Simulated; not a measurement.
# Adsorbates on Ti(0001) at a quarter monolayer

Which adsorbates raise and which lower the work function of Ti(0001), and does electronegativity tell?

How it was computed: unnamed code, plane waves with PAW datasets (the program's set soft_2), PBE; unreconstructed slabs of 4 layers at the tabulated experimental lattice constant with the lower two held, one adsorbate in a 2×2 cell relaxed from the site named, 6×6 k-points (12×12 for the clean 1×1 cell), 18 Å of vacuum, dipole correction. The dipole per adsorbate is the change of the cell's dipole; electronegativities are Pauling's.

What came out:

| system | starting site | electronegativity, adsorbate less metal | clean (eV) | covered (eV) | change (eV) | dipole per adsorbate (D) |
| --- | --- | --- | --- | --- | --- | --- |
| Cs/Ti(0001) | fcc | −0.75 | 4.37 | 1.60 | −2.77 | +2.21 |
| K/Ti(0001) | fcc | −0.72 | 4.37 | 1.63 | −2.75 | +2.19 |
| Ca/Ti(0001) | fcc | −0.54 | 4.37 | 2.14 | −2.24 | +1.78 |
| Na/Ti(0001) | fcc | −0.61 | 4.37 | 2.14 | −2.23 | +1.77 |
| Y/Ti(0001) | fcc | −0.32 | 4.37 | 2.47 | −1.90 | +1.51 |
| La/Ti(0001) | fcc | −0.44 | 4.37 | 2.52 | −1.86 | +1.48 |
| Li/Ti(0001) | fcc | −0.56 | 4.37 | 2.53 | −1.84 | +1.47 |
| Mg/Ti(0001) | fcc | −0.23 | 4.37 | 3.03 | −1.34 | +1.06 |
| I/Ti(0001) | fcc | +1.12 | 4.37 | 3.92 | −0.45 | +0.36 |
| Br/Ti(0001) | fcc | +1.42 | 4.37 | 4.08 | −0.29 | +0.23 |
| Cl/Ti(0001) | fcc | +1.62 | 4.37 | 4.15 | −0.22 | +0.17 |
| O/Ti(0001) | fcc | +1.90 | 4.37 | 4.21 | −0.16 | +0.12 |
| H/Ti(0001) | fcc | +0.66 | 4.37 | 4.30 | −0.07 | +0.05 |
| Se/Ti(0001) | fcc | +1.01 | 4.37 | 4.71 | +0.34 | −0.28 |
| S/Ti(0001) | fcc | +1.04 | 4.37 | 4.72 | +0.35 | −0.29 |
| Si/Ti(0001) | fcc | +0.36 | 4.37 | 4.95 | +0.58 | −0.47 |
| P/Ti(0001) | fcc | +0.65 | 4.37 | 5.04 | +0.67 | −0.55 |
| B/Ti(0001) | fcc | +0.50 | 4.37 | 5.10 | +0.72 | −0.59 |

**Reading.** The change runs from −2.77 eV (Cs/Ti(0001)) to +0.72 eV (B/Ti(0001)); falls of over 0.15 eV: 12, rises: 5, in between: 1. Over all rows it follows the electronegativity of the adsorbate loosely (correlation 0.79); among the 10 adsorbates with an electronegativity over 1.8 alone the correlation is −0.73. Of the 10 adsorbates whose electronegativity passes the metal's by 0.25 or more, 5 raise it by over 0.15 eV; among these the change falls with electronegativity (correlation −0.73). A positive dipole has its positive end outwards. Worked for Cs/Ti(0001): +2.21 D is +0.460 e·Å, one in 30.1 Å², and the Helmholtz step −180.95 V·Å × p/A is −2.76 eV against a change of −2.77 eV; what is left is a shift on the thin slab's other side.

Caveats: One starting site was run; real layers may sit elsewhere, sink into the surface or rebuild it. Changes under about 0.15 eV are within the error of slabs this thin. The runs are without spin. The table is a selection: not every member that was run is listed.

Measured cost of this study's runs, whether or not they are used above (PBE, cutoff 420 eV), on shared hosts:

| run | formula | atoms | k-mesh | hardware | runs | wall time |
| --- | --- | --- | --- | --- | --- | --- |
| relaxation of atoms | Ti; Ti4H | 4 to 5 | 12×12×1 | 2 threads of Arm Neoverse V1 | 5 | 17 to 20 s each |
| relaxation of atoms and DOS | various | 17 | 6×6×1 | 2 threads of Arm Neoverse V1 | 4 | 2.2 to 4.6 min each |
| relaxation of atoms | Ti | 4 | 12×12×1 | 2 threads of Arm Neoverse N1 | 1 | 32 s |
| relaxation of atoms and DOS | KTi16 | 17 | 6×6×1 | 2 threads of Arm Neoverse N1 | 1 | 5.6 min |
| relaxation of atoms | various | 4 to 37 | 4×4×1 to 12×12×1 | 4 threads of Arm Neoverse V1 | 15 | 9.2 s to 21 min each |
| relaxation of atoms and DOS | various | 17 to 18 | 6×6×1 | 4 threads of Arm Neoverse V1 | 9 | 69 s to 6.2 min each |
| relaxation of atoms | various | 4 to 37 | 4×4×1 to 12×12×1 | 4 threads of Arm Neoverse V2 | 7 | 7.7 s to 11 min each |
| relaxation of atoms and DOS | various | 17 to 18 | 6×6×1 | 4 threads of Arm Neoverse V2 | 4 | 75 s to 5.2 min each |
| relaxation of atoms | Ti; Ti4Br | 4 to 5 | 12×12×1 | 4 threads of Intel Xeon 6975P-C (Granite Rapids) | 2 | 5.6 to 7.3 s each |
| relaxation of atoms and DOS | Ti16Br | 17 | 6×6×1 | 4 threads of Intel Xeon 6975P-C (Granite Rapids) | 1 | 39 s |
| relaxation of atoms | Ti; Ti4Cl | 4 to 5 | 12×12×1 | 4 threads of Intel Xeon at 2.80GHz (Skylake/Cascade Lake) | 2 | 12 s each |
| relaxation of atoms and DOS | Ti16Cl | 17 | 6×6×1 | 4 threads of Intel Xeon at 2.80GHz (Skylake/Cascade Lake) | 1 | 63 s |
| relaxation of atoms | Ti; Ti4O | 4 to 5 | 12×12×1 | 4 threads of Intel Xeon Platinum 8488C (Sapphire Rapids) | 2 | 6.5 to 13 s each |
| relaxation of atoms and DOS | Ti16O | 17 | 6×6×1 | 4 threads of Intel Xeon Platinum 8488C (Sapphire Rapids) | 1 | 73 s |
| relaxation of atoms | Ti; Ti4Se | 4 to 5 | 12×12×1 | 4 threads of AMD EPYC 7571 | 2 | 30 to 35 s each |
| relaxation of atoms and DOS | Ti16Se | 17 | 6×6×1 | 4 threads of AMD EPYC 7571 | 1 | 5 min |
